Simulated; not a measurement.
**Sensitivity of the G0W0 gap of BC3 (honeycomb, ordered)**

Aim: change settings of a G0W0 run on BC3 (honeycomb, ordered) and see what moves.

Program: an electronic-structure code. Level of theory: G0W0 on PBE, plane waves, PAW; PAW set soft_1. Results are calculated unless marked as measured.

In doubt: GW ran without a cut-off Coulomb interaction for the vacuum (step 5), so the values of those runs are not to be relied on.

### Step 1. Starting point

The cell holds 8 atoms: 2 B and 6 C. Its edges and angles: a = 5.171 Å, b = 5.171 Å, c = 23.200 Å, α = 90.0°, β = 90.0°, γ = 120.0°. Vacuum lies along c.

Structure file:

```cif
data_structure
_symmetry_space_group_name_H-M 'P 1'
_symmetry_Int_Tables_number 1
_cell_length_a 5.1713
_cell_length_b 5.1713
_cell_length_c 23.2000
_cell_angle_alpha 90.000
_cell_angle_beta 90.000
_cell_angle_gamma 120.000
_cell_volume 537.30
loop_
_atom_site_label
_atom_site_type_symbol
_atom_site_fract_x
_atom_site_fract_y
_atom_site_fract_z
_atom_site_occupancy
B1 B 0.33333 0.66667 0.50000 1
B2 B 0.66667 0.33333 0.50000 1
C3 C 0.15865 0.31730 0.50000 1
C4 C 0.31730 0.15865 0.50000 1
C5 C 0.15865 0.84135 0.50000 1
C6 C 0.84135 0.15865 0.50000 1
C7 C 0.68270 0.84135 0.50000 1
C8 C 0.84135 0.68270 0.50000 1
```

The structure was relaxed with PBE. The runs that relaxed it are not among those shown. The Coulomb interaction is cut off across the vacuum.

### Step 2. The base run: 3×3×1 mesh, 171 empty bands, screening to 27 eV, PAW set soft_1 files

G0W0 replaces the xc potential by the self-energy, built once from these orbitals. Only a window of levels is corrected, while the sums run over the empty bands that the input names. This step takes PAW set soft_1 files.

File input.yaml:

```yaml
crystal:
  lattice:
    - [5.1713065328, 0.0, 0.0]
    - [-2.5856532664, 4.4784828281, 0.0]
    - [0.0, 0.0, 23.2]
  atoms:
    - { symbol: B, position: [0.3333333333, 0.6666666667, 0.5] }
    - { symbol: B, position: [0.6666666667, 0.3333333333, 0.5] }
    - { symbol: C, position: [0.1586495647, 0.3172991293, 0.5] }
    - { symbol: C, position: [0.3172991293, 0.1586495647, 0.5] }
    - { symbol: C, position: [0.1586495647, 0.8413504353, 0.5] }
    - { symbol: C, position: [0.8413504353, 0.1586495647, 0.5] }
    - { symbol: C, position: [0.6827008707, 0.8413504353, 0.5] }
    - { symbol: C, position: [0.8413504353, 0.6827008707, 0.5] }
  periodic: [true, true, false]
kpoints:
  mp_grid: { grid: [3, 3, 1] }
hamiltonian:
  xc: pbe
  pseudopotentials: { kind: paw, paw: { folder: soft_1 } }
scf:
  occupations: { method: fixed }
gw:
  n_empty_bands: 171
  ecut_chi: 27.0
  qp_bands: [v2, c2]
  qp_kpoints: band_edges
  screening: { model: contour_deformation }
```

On the command line:

```
> dft run input.yaml --threads 4 --pin off --max-ram 17510MiB --backend cpu --events-out ev --progress --plain --runs-dir out
```

Numbers of over 12 decimals in the logs are rounded to 6 here.

The log of the run:

```text
Engine: dft, aarch64-unknown-linux-gnu
Pseudopotentials: kind: paw
Pseudopotential: B, paw, valence charge 3, recommended cutoff 420 eV (normal), soft_1/B.paw
Pseudopotential: C, paw, valence charge 4, recommended cutoff 420 eV (normal), soft_1/C.paw
Functional definition: PBE
  parameter kappa = 0.804
  parameter beta = 0.066725
  exchange = pbe_x(kappa = kappa, mu = beta*pi^2/3)
  correlation = pbe_c(beta = beta)
Crystal: 8 atoms, lattice volume = 537.303 Å³
Basis set: ecut = 420 eV, 10475 PW (Γ)
Bands: 23, of which v1, the nominal top of the filled ones, is band 15 counted from 1 (14 counted from 0)
Symmetry: 24 space group operations
Space group: P6/mmm (ITA 191), of the structure as read, at distance tolerance 8.1e-5 Å
k-points: 3 of 9
Non-local potential: B, projectors of the file, l = 0: 2, l = 1: 2, l = 2: 1
Non-local potential: C, projectors of the file, l = 0: 2, l = 1: 2, l = 2: 1
PAW form: soft (Blöchl's): semilocal exchange-correlation on the pseudo side does not see the compensation charge
PAW one-centre angular grid: B, 110 points (default); XC on 64 Gauss nodes
PAW one-centre angular grid: C, 110 points (default); XC on 64 Gauss nodes
Initial density: superposition of atomic densities (neutral atoms: chi_scale 0, normalization atom)
Initial wavefunctions: pseudopotential atomic-orbital guess
Functional: x = pbe(κ = 0.804, μ = 0.219515), c = pbe(β = 0.066725)
SCF iter   1: F=—  HF=-1821.792577 eV  |F-HF|=—  |Δ(HF+E_count)|=         —  Δρ=5.04e-2  dr2=1.39e1  ethr=3.10e-3  ⟨swp⟩=5.3  Hψ=391  notcnv=0  defer=17
preconditioner: auto → Resta (q_TF=auto, 1.687 Å⁻¹)  ε∞=1.4  [insulator: Δε(μ)=1.974 eV  Ē_g=14.257 eV  n_scr=54 (ndim 8)  ℏωp=8.8 eV  f_vac=0.786  ε∞_Penn≈1.4  vacuum switching on, ρ_ref=1.5e-2 e/Å³]
SCF iter   2: F=—  HF=-1816.522803 eV  |F-HF|=—  |Δ(HF+E_count)|=    5.27e0  Δρ=2.00e-2  dr2=1.78e0  ethr=3.10e-3  ⟨swp⟩=4.0  Hψ=201  notcnv=0  defer=17
SCF iter   3: F=—  HF=-1815.913874 eV  |F-HF|=—  |Δ(HF+E_count)|=   6.09e-1  Δρ=4.91e-3  dr2=1.77e-1  ethr=3.10e-3  ⟨swp⟩=3.7  Hψ=180  notcnv=0  defer=17
SCF iter   4: F=—  HF=-1815.870171 eV  |F-HF|=—  |Δ(HF+E_count)|=   4.37e-2  Δρ=1.76e-3  dr2=6.16e-3  ethr=5.89e-4  ⟨swp⟩=2.7  Hψ=118  notcnv=0  defer=18
SCF iter   5: F=—  HF=-1815.872048 eV  |F-HF|=—  |Δ(HF+E_count)|=   1.88e-3  Δρ=1.81e-4  dr2=1.15e-4  ethr=2.05e-5  ⟨swp⟩=3.3  Hψ=152  notcnv=0  defer=17
SCF iter   6: F=—  HF=-1815.872097 eV  |F-HF|=—  |Δ(HF+E_count)|=   4.83e-5  Δρ=2.76e-5  dr2=2.57e-6  ethr=3.83e-7  ⟨swp⟩=3.0  Hψ=118  notcnv=0  defer=17
SCF iter   7: F=—  HF=-1815.872097 eV  |F-HF|=—  |Δ(HF+E_count)|=   4.19e-7  Δρ=5.38e-6  dr2=2.04e-7  ethr=8.58e-9  ⟨swp⟩=3.3  Hψ=146  notcnv=0  defer=17
SCF iter   8: F=-1815.872097 eV  HF=-1815.872097 eV  |F-HF|=9.62e-9  |Δ(HF+E_count)|=   3.72e-8  Δρ=1.48e-6  dr2=1.53e-8  ethr=3.33e-10  ⟨swp⟩=21.7  Hψ=604  notcnv=0
SCF 1 converged in 8 iterations: F = -1815.872097 eV  dr2 = 1.53e-8
[...]
NSCF: frozen V_eff on 3 k-points
G₀W₀ screening: q 1/3
[... further progress lines ...]
NSCF: frozen V_eff on 1 k-points
SCF converged after 8 iterations
Free energy (F): -1815.872097 eV
Harris-Foulkes:  -1815.872097 eV  (|F-HF|=9.62e-9)
Internal energy: -1815.872097 eV  (E = F + TS)
E sigma→0 (E₀):  -1815.872097 eV
Fermi energy:    -5.539928 eV
--- Per-component energies (eV) ---
  E_band       = -357.142254
  E_kinetic    = 621.087109
  E_local      = -19129.017961  (includes V_loc(G=0)·N_el)
  E_nonlocal   = 159.794406
  E_hartree    = 9231.420137
  E_xc         = -344.591313
  E_vxc        = -420.095321  (∫ρ·V_xc dr)
  E_paw        = -756.513230  (= ΣΔE_a)
  E_vpaw       = -51.742107  (= ΣTr[D̂ρ^β])
  E_aug_tail   = 0.000114  (compensation charges beyond the density's cutoff)
  E_ewald      = 8401.948641
  E_smearing   = -0.000000  (= −TS)
  E_closure    = -0.000000  (closes the sum)
  Σ components = -1815.872097   (vs F -1815.872097, Δ=0.00e0)
--- Band table (eV) ---
  k-point 0: bands = [... 11 lower, -6.1899, -6.1899, -5.5399, -5.5399, -3.7186, -1.9405 (-1.9405°), -1.9405 (-1.9405°), -1.3210 (-1.3210°), ... 4 higher]
  k-point 1: bands = [... 11 lower, -7.6655, -7.4725, -6.4028, -6.3864, -4.7425, -1.2473, -0.5208 (-0.5208°), -0.0706 (-0.0711°), ... 4 higher]
  k-point 2: bands = [... 11 lower, -7.9790, -7.9790, -7.8772, -7.8772, -3.0986, -3.0986, 1.5414 (1.5410°), 1.5634 (1.5630°), ... 4 higher]
  ° read free of the cell's end (the report's vacuum.weakly_bound_levels)
--- G₀W₀: contour deformation, 6 samples at zero and on the imaginary axis and 1 off it, 9 q-points, 171 empty bands' worth ---
  eigenvalues of the whole cell's RPA ε∞ on this k-mesh (on a slab, of 1 + 4πα/V) = 1.0865, 4.4917, 4.4917; static W/v taken at q = 0 is 0.478534
  gw.qp_kpoints: band_edges: 3 of 3 stored k-points solved, in 1 pass; an edge of the gap read off the rows below is read off those points alone
  `?` marks the rows in doubt; gw_qp.tsv's column doubts and the gw_qp event give each row's grounds
    ik  band        ε_KS         Σx   Σc(E_QP)       V_xc       Z   E_QP_lin       E_QP  E_QP is
     0    14     -5.5399   -20.8036     3.7047   -17.1613  0.6742    -5.4778    -5.4775  root
     0    15     -5.5399   -20.8036     3.7047   -17.1613  0.6742    -5.4778    -5.4775  root
     0    16     -3.7186    -6.2721    -4.3928   -11.5940  0.6385    -2.7013    -2.7894  root
     0    17     -1.9405    -8.1371    -3.8089   -13.1338  0.6556    -0.6741    -0.7526  root
     1    14     -6.4028   -15.4776     1.9708   -13.7049  0.6669    -6.2070    -6.2046  root
     1    15     -6.3864   -20.7135     3.9220   -16.7978  0.6621    -6.3801    -6.3801  root
     1    16     -4.7425    -7.6745    -3.2730   -11.8910  0.6744    -3.7200    -3.7989  root
     1    17     -1.2473    -8.4053    -4.3177   -14.0140  0.6588     0.2183     0.0438  root ?
     2    14     -7.8772   -14.6947     2.2521   -12.4530  0.6437    -7.8668    -7.8668  root
     2    15     -7.8772   -14.6947     2.2521   -12.4530  0.6437    -7.8668    -7.8668  root
     2    16     -3.0986    -8.3905    -3.6624   -13.1319  0.6524    -1.9037    -2.0197  root ?
     2    17     -3.0986    -8.3905    -3.6624   -13.1319  0.6524    -1.9037    -2.0197  root ?
```

Run time: 7.8 s. Hardware: 4 threads of Arm Neoverse V2, shared host; peak memory 1 GiB; 29 s of CPU time.

This step gave:

| Item | Value |
| --- | --- |
| bands summed | 186 |
| plane waves in the screening matrix | 175 |
| q-points in the mesh | 9 |
| G0W0 gap on the mesh | 1.679 eV |
| k of the valence top | 0, 0, 0 |
| k of the conduction bottom | 0, 0.3333, 0 |
| starting gap on the mesh | 0.7974 eV |
| Z at the valence top | 0.6742 |
| Z at the conduction bottom | 0.6744 |
| least direct G0W0 gap on the computed points | 2.406 eV |

The gap on the mesh goes from 0.80 eV to 1.68 eV, a correction of +0.88 eV. Between the two edge states, bare exchange in place of the xc potential would open the gap by 7.86 eV, and correlation takes back 6.98 eV.

### Step 3. Variant: frequency model

input.yaml: that of step 2 with these lines changed.

```diff
@@ -27,2 +27,2 @@
   qp_kpoints: band_edges
-  screening: { model: contour_deformation }
+  screening: { model: godby_needs }
```

The log of the run:

```text
[...]
Crystal: 8 atoms, lattice volume = 537.303 Å³
Basis set: ecut = 420 eV, 10475 PW (Γ)
Bands: 23, of which v1, the nominal top of the filled ones, is band 15 counted from 1 (14 counted from 0)
[... 1 set-up line as in the run before ...]
[...]
k-points: 3 of 9
[...]
SCF iter   1: F=—  HF=-1821.792577 eV  |F-HF|=—  |Δ(HF+E_count)|=         —  Δρ=5.04e-2  dr2=1.39e1  ethr=3.10e-3  ⟨swp⟩=5.3  Hψ=391  notcnv=0  defer=17
[...]
SCF iter   8: F=-1815.872097 eV  HF=-1815.872097 eV  |F-HF|=9.62e-9  |Δ(HF+E_count)|=   3.72e-8  Δρ=1.48e-6  dr2=1.53e-8  ethr=3.33e-10  ⟨swp⟩=21.7  Hψ=604  notcnv=0
SCF 1 converged in 8 iterations: F = -1815.872097 eV  dr2 = 1.53e-8
[...]
NSCF: frozen V_eff on 3 k-points
G₀W₀ screening: q 1/3
[... further progress lines ...]
[...]
SCF converged after 8 iterations
Free energy (F): -1815.872097 eV
[...]
GN-PPA: 89478/268729 pairs with Re ω̃² < 0 across q-mesh
[...]
0    14     -5.5399   -20.8036     3.7790   -17.1613  0.7734    -5.4034    -5.4031  root
     0    15     -5.5399   -20.8036     3.7790   -17.1613  0.7734    -5.4034    -5.4031  root
     0    16     -3.7186    -6.2721    -4.1072   -11.5940  0.7669    -2.4855    -2.5038  root
     0    17     -1.9405    -8.1371    -3.4893   -13.1338  0.7780    -0.4029    -0.4331  root
     1    14     -6.4028   -15.4776     1.9735   -13.7049  0.7702    -6.2024    -6.2019  root
     1    15     -6.3864   -20.7135     3.9693   -16.7978  0.7676    -6.3328    -6.3328  root
     1    16     -4.7425    -7.6745    -3.0804   -11.8910  0.7777    -3.5908    -3.6064  root
     1    17     -1.2473    -8.4053    -3.8825   -14.0140  0.7683     0.5137     0.4789  root
     2    14     -7.8772   -14.6947     2.1688   -12.4530  0.7615    -7.9503    -7.9502  root
     2    15     -7.8772   -14.6947     2.1688   -12.4530  0.7615    -7.9503    -7.9502  root
     2    16     -3.0986    -8.3905    -3.3250   -13.1319  0.7730    -1.6574    -1.6823  root
     2    17     -3.0986    -8.3905    -3.3250   -13.1319  0.7730    -1.6574    -1.6823  root
[key lines of the parts left out:]
Fermi energy:    -5.539928 eV
```

Elapsed: 7.7 s, on 4 threads; peak memory 1 GiB.

The G0W0 gap on the mesh is 1.797 eV.

Against the base:

| setting | base | variant |
| --- | --- | --- |
| frequency model | contour deformation | plasmon pole |

| quantity | variant | base |
| --- | --- | --- |
| starting gap on the mesh | 0.797 | 0.797 |
| G0W0 gap on the mesh | 1.797 | 1.679 |
| least direct G0W0 gap on the computed points | 2.596 | 2.406 |
| Z at the valence top | 0.773 | 0.674 |
| Z at the conduction bottom | 0.778 | 0.674 |

### Step 4. Variant: taller cell

The cell differs from the one that the last finished run ended in (c 23.200 → 35.200 Å).

input.yaml: that of step 3 with these lines changed.

```diff
@@ -4,3 +4,3 @@
     - [-2.5856532664, 4.4784828281, 0.0]
-    - [0.0, 0.0, 23.2]
+    - [0.0, 0.0, 35.2]
   atoms:
@@ -23,3 +23,3 @@
 gw:
-  n_empty_bands: 171
+  n_empty_bands: 259
   ecut_chi: 27.0
@@ -27,2 +27,2 @@
   qp_kpoints: band_edges
-  screening: { model: godby_needs }
+  screening: { model: contour_deformation }
```

The log of the run:

```text
[...]
Crystal: 8 atoms, lattice volume = 815.218 Å³
Basis set: ecut = 420 eV, 15951 PW (Γ)
Bands: 23, of which v1, the nominal top of the filled ones, is band 15 counted from 1 (14 counted from 0)
[... 1 set-up line as in the run before ...]
[...]
k-points: 3 of 9
[...]
SCF iter   1: F=—  HF=-1821.797263 eV  |F-HF|=—  |Δ(HF+E_count)|=         —  Δρ=4.10e-2  dr2=1.40e1  ethr=3.10e-3  ⟨swp⟩=6.7  Hψ=408  notcnv=0  defer=17
[...]
SCF iter   7: F=-1815.872016 eV  HF=-1815.872016 eV  |F-HF|=1.32e-9  |Δ(HF+E_count)|=   6.11e-7  Δρ=3.35e-6  dr2=8.92e-8  ethr=3.33e-10  ⟨swp⟩=26.3  Hψ=767  notcnv=0
SCF 1 converged in 7 iterations: F = -1815.872016 eV  dr2 = 8.92e-8
[...]
G₀W₀ screening: q 1/3
[... further progress lines ...]
[...]
SCF converged after 7 iterations
Free energy (F): -1815.872016 eV
[...]
Internal energy: -1815.872016 eV  (E = F + TS)
[...]
0    14     -5.5402   -20.8036     3.7029   -17.1612  0.6741    -5.4799    -5.4796  root
     0    15     -5.5402   -20.8036     3.7029   -17.1612  0.6741    -5.4799    -5.4796  root
     0    16     -3.7190    -6.2721    -4.3989   -11.5942  0.6391    -2.7072    -2.7957  root
     0    17     -1.9408    -8.1372    -3.8216   -13.1340  0.6569    -0.6768    -0.7656  root
     1    14     -6.4030   -15.4776     1.9660   -13.7049  0.6669    -6.2120    -6.2097  root
     1    15     -6.3867   -20.7135     3.9204   -16.7978  0.6621    -6.3821    -6.3820  root
     1    16     -4.7428    -7.6745    -3.2781   -11.8911  0.6743    -3.7264    -3.8043  root
     1    17     -1.2476    -8.4053    -4.3138   -14.0140  0.6630     0.2234     0.0474  root ?
     2    14     -7.8775   -14.6947     2.2476   -12.4530  0.6429    -7.8716    -7.8716  root
     2    15     -7.8775   -14.6947     2.2476   -12.4530  0.6429    -7.8716    -7.8716  root
     2    16     -3.0989    -8.3905    -3.6690   -13.1318  0.6525    -1.9092    -2.0266  root ?
     2    17     -3.0989    -8.3905    -3.6690   -13.1318  0.6525    -1.9092    -2.0266  root ?
[key lines of the parts left out:]
Fermi energy:    -5.540181 eV
```

Elapsed: 20 s, on 4 threads; peak memory 2.1 GiB.

The G0W0 gap on the mesh is 1.675 eV.

Against the base:

| setting | base | variant |
| --- | --- | --- |
| empty bands | 171 | 259 |
| cell height (Å) | 23.2 | 35.2 |

| quantity | variant | base |
| --- | --- | --- |
| starting gap on the mesh | 0.797 | 0.797 |
| G0W0 gap on the mesh | 1.675 | 1.679 |
| least direct G0W0 gap on the computed points | 2.405 | 2.406 |
| Z at the valence top | 0.674 | 0.674 |
| Z at the conduction bottom | 0.674 | 0.674 |

### Step 5. Variant: repeated sheets, Coulomb interaction not cut

The cell differs from the one that the last finished run ended in (c 35.200 → 16.000 Å).

input.yaml: that of step 4 with these lines changed.

```diff
@@ -4,3 +4,3 @@
     - [-2.5856532664, 4.4784828281, 0.0]
-    - [0.0, 0.0, 35.2]
+    - [0.0, 0.0, 16.0]
   atoms:
@@ -14,3 +14,3 @@
     - { symbol: C, position: [0.8413504353, 0.6827008707, 0.5] }
-  periodic: [true, true, false]
+  periodic: [true, true, true]
 kpoints:
@@ -23,3 +23,3 @@
 gw:
-  n_empty_bands: 259
+  n_empty_bands: 118
   ecut_chi: 27.0
```

The log of the run:

```text
[...]
Crystal: 8 atoms, lattice volume = 370.554 Å³
Basis set: ecut = 420 eV, 7235 PW (Γ)
Bands: 23, of which v1, the nominal top of the filled ones, is band 15 counted from 1 (14 counted from 0)
[... 1 set-up line as in the run before ...]
[...]
k-points: 3 of 9
[...]
SCF iter   1: F=—  HF=-1821.794279 eV  |F-HF|=—  |Δ(HF+E_count)|=         —  Δρ=6.07e-2  dr2=1.40e1  ethr=3.10e-3  ⟨swp⟩=5.3  Hψ=338  notcnv=0  defer=16
[...]
SCF iter   7: F=-1815.872047 eV  HF=-1815.872047 eV  |F-HF|=1.14e-8  |Δ(HF+E_count)|=   2.56e-7  Δρ=3.87e-6  dr2=7.62e-8  ethr=3.33e-10  ⟨swp⟩=16.3  Hψ=526  notcnv=0
SCF 1 converged in 7 iterations: F = -1815.872047 eV  dr2 = 7.62e-8
[...]
G₀W₀ screening: q 1/3
[... further progress lines ...]
[...]
SCF converged after 7 iterations
Free energy (F): -1815.872047 eV
[...]
Internal energy: -1815.872047 eV  (E = F + TS)
[...]
0    14     -3.4429   -20.8098     3.7755   -17.1612  0.6760    -3.3170    -3.3160  root
     0    15     -3.4429   -20.8098     3.7755   -17.1612  0.6760    -3.3170    -3.3160  root
     0    16     -1.6218    -6.2594    -4.4188   -11.5941  0.6399    -0.6270    -0.7058  root
     0    17      0.1564    -8.1288    -3.8190   -13.1341  0.6579     1.4080     1.3427  root
     1    14     -4.3057   -15.4983     2.0517   -13.7048  0.6687    -4.0512    -4.0474  root
     1    15     -4.2894   -20.7203     3.9915   -16.7978  0.6635    -4.2209    -4.2204  root
     1    16     -2.6456    -7.6634    -3.2974   -11.8910  0.6763    -1.6450    -1.7154  root
     1    17      0.8497    -8.3969    -4.3260   -14.0139  0.6612     2.2993     2.1408  root ?
     2    14     -5.7803   -14.7206     2.3330   -12.4530  0.6456    -5.7151    -5.7149  root
     2    15     -5.7803   -14.7206     2.3330   -12.4530  0.6456    -5.7151    -5.7149  root
     2    16     -1.0017    -8.3811    -3.6791   -13.1320  0.6542     0.1729     0.0700  root ?
     2    17     -1.0017    -8.3811    -3.6791   -13.1320  0.6542     0.1729     0.0700  root ?
[key lines of the parts left out:]
Fermi energy:    -3.442898 eV
```

It took 3.8 s on 4 threads; peak memory 0.66 GiB.

Against the base:

| setting | base | variant |
| --- | --- | --- |
| empty bands | 171 | 118 |
| cell height (Å) | 23.2 | 16.0 |
| Coulomb cut-off | across the vacuum | none |

| quantity | variant | base |
| --- | --- | --- |
| starting gap on the mesh | 0.797 | 0.797 |
| G0W0 gap on the mesh | 1.601 | 1.679 |
| least direct G0W0 gap on the computed points | 2.332 | 2.406 |
| Z at the valence top | 0.676 | 0.674 |
| Z at the conduction bottom | 0.676 | 0.674 |

### Step 6. Outcome

* base: 1.68 eV, 7.8 s
* frequency model: 1.80 eV, 7.7 s
* taller cell: 1.68 eV, 20 s
* repeated sheets, Coulomb interaction not cut: 1.60 eV, 3.8 s

In words: Frequency model: the gap moves by +0.12 eV. Taller cell: the gap moves by −0.003 eV and the time by a factor of 2.6. The variant differs from the base in empty bands and cell height together, so the change can't be laid to one of them. Repeated sheets, Coulomb interaction not cut: the gap moves by −0.08 eV and the time by a factor of 0.48; such settings are too crude to quote. The variant differs from the base in empty bands, cell height and Coulomb cut-off together, so the change can't be laid to one of them. All runs here use a coarse mesh and modest cutoffs; they test settings and are not final values. Mesh or cutoff lie under what a gap needs, so these runs test behaviour and cost; their gaps are not to be quoted. The mesh in the plane is coarse for a sheet; gap and any exciton binding can still move on denser ones.

[Paths, hosts, dates, memory and timing lines, banners, echoed tables and standing remarks are left out of the program output.]

[Logs are printed without paths, hosts, clocks, repeated set-up lines and the standing remarks that a program may print on its own settings, such as how far it seeks lower states.]

[Runs of the session that timed out or met a known fault of the program may be left out.]

[Cells called generated may have been cut or substituted from an entry of the Crystallography Open Database or the Materials Project.]

[Hosts, paths, dates, database ids (printed as entryN), source tags and the programs' standing remarks are cut or masked in the printed files.]
